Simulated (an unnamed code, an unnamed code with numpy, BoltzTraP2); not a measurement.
## ZnGeS2 (invented, CuAu-ordered zincblende type): |S| of electrons against n = N_ionised, fitted and tested on a withheld row

System: ZnGeS2 (invented, CuAu-ordered zincblende type), 1 Zn, 1 Ge and 2 S in the cell, space group P-4m2. Cell as run: a = 3.856, b = 3.856, c = 5.964 Å, angles 90.0, 90.0, 90.0°, 4 atoms. From the study “ZnGeS2 (invented, CuAu-ordered zincblende type): polar coupling, polarons and model mobilities”.

Method: DFT LDA, scalar-relativistic, plane waves, PAW (unnamed code). Settings shared by all rows: cutoff 420 eV. The relaxation-time mobilities include in-scattering, computed again from the inputs after a first pass without it. The continuum model cannot tell whether a carrier traps itself on a few atoms, as holes do in many halides and oxides. Two models stand side by side: the polaron model dresses the carrier and counts polar modes alone, while the relaxation-time model keeps the bare mass and adds acoustic and impurity scattering, so their mobilities need not agree. Hellwarth's formula also reads low where kT is well under the phonon energy, by about 3kT/2ħω. These are closed-form models on parabolic, isotropic bands, good for trends.

Parabolic valleys; elastic rates added, polar scattering with in-scattering (Rode's ladder).

Computed values, one withheld:

```
n = N_ionised (cm⁻³)  |S| of electrons (μV/K)
            1.000e15                     1032
            1.000e16                      835
            1.000e17                        ?
            1.000e18                      456
            1.000e19                      277
            1.000e20                      116
```

Q: Fit the rows given and predict the |S| of electrons at n = N_ionised = 1.000e17 cm⁻³.

**Law.** For a non-degenerate semiconductor the Seebeck coefficient moves by (k/e) ln 10 = 198 μV/K for each decade of carriers, a straight line in log10 n. Only rows with |S| over 200 μV/K (a picked bound, near the onset of degeneracy) and past any maximum of |S| are used. In symbols, S = c0 + c1 log10 n, with |S| of electrons in μV/K.

**Fit.** Least squares on 4 rows: the means are 17 for log10 n and 650 for the value; the sums about the means are Sxx = 10 and Sxy = -1889. So c1 = Sxy/Sxx = -188.9 and c0 = 650 − c1 × 17 = 3861.3.

```
n = N_ionised (cm⁻³)  log10 n  computed     fit  computed − fit
            1.000e15       15      1032  1027.8             4.2
            1.000e16       16       835   838.9            -3.9
            1.000e18       18       456   461.1            -5.1
            1.000e19       19       277   272.2             4.8
```

The slope is -189 μV/K a decade, 95 % of the non-degenerate 198.

**Prediction.** At n = N_ionised = 1.000e17 cm⁻³, log10 n = 17, so the law predicts 650.0 μV/K. The computed value is 641 μV/K, 9.0 below the prediction (1.4 % of it). The row lies between fitted rows, so this is an interpolation. The miss is 2 times the rms residual of the fit, 4.5.

Measured cost of this study's runs, whether or not they are used above (LDA, ZnGeS2, 4 atoms), all on 2 threads of Intel Xeon 6975P-C (Granite Rapids), shared host:

| program | run | k-mesh | cutoff | dense mesh | runs | wall time |
| --- | --- | --- | --- | --- | --- | --- |
| unnamed code | SCF | 6×6×4 | 420 eV | – | 1 | 1.9 s |
| unnamed code | cell relaxation | 6×6×4 | 420 eV | – | 1 | 18 s |
| unnamed code | cell relaxation | 10×10×6 | 420 eV | – | 2 | 20 to 25 s each |
| unnamed code | SCF, dense-mesh levels and bands, from a saved state | 10×10×6 | 420 eV | 16×16×10 | 1 | 16 s |
| unnamed code | SCF and states at listed k-points, from a saved state | 10×10×6 | 420 eV | – | 3 | 4.7 to 14 s each |
| BoltzTraP2 | BoltzTraP2 interpolation and integration | – | – | 16×16×10 | 1 | 3.7 s |
| unnamed code | relaxation of atoms and states at listed k-points | 8×8×6 | 420 eV | – | 6 | 8.3 to 25 s each |
| unnamed code | SCF | 8×8×6 | 420 eV | – | 1 | 1.9 s |
| unnamed code | DFPT phonons | 10×10×6 | 420 eV | – | 1 | 3.3 min |

[Launcher and loader lines and one remark on files are left out of these logs.]

[Logs are printed without paths, hosts, clocks, repeated set-up lines and the standing remarks that a program may print on its own settings, such as how far it seeks lower states.]

[Hosts, paths, dates, database ids (printed as entryN), source tags and the programs' standing remarks are cut or masked in the printed files.]
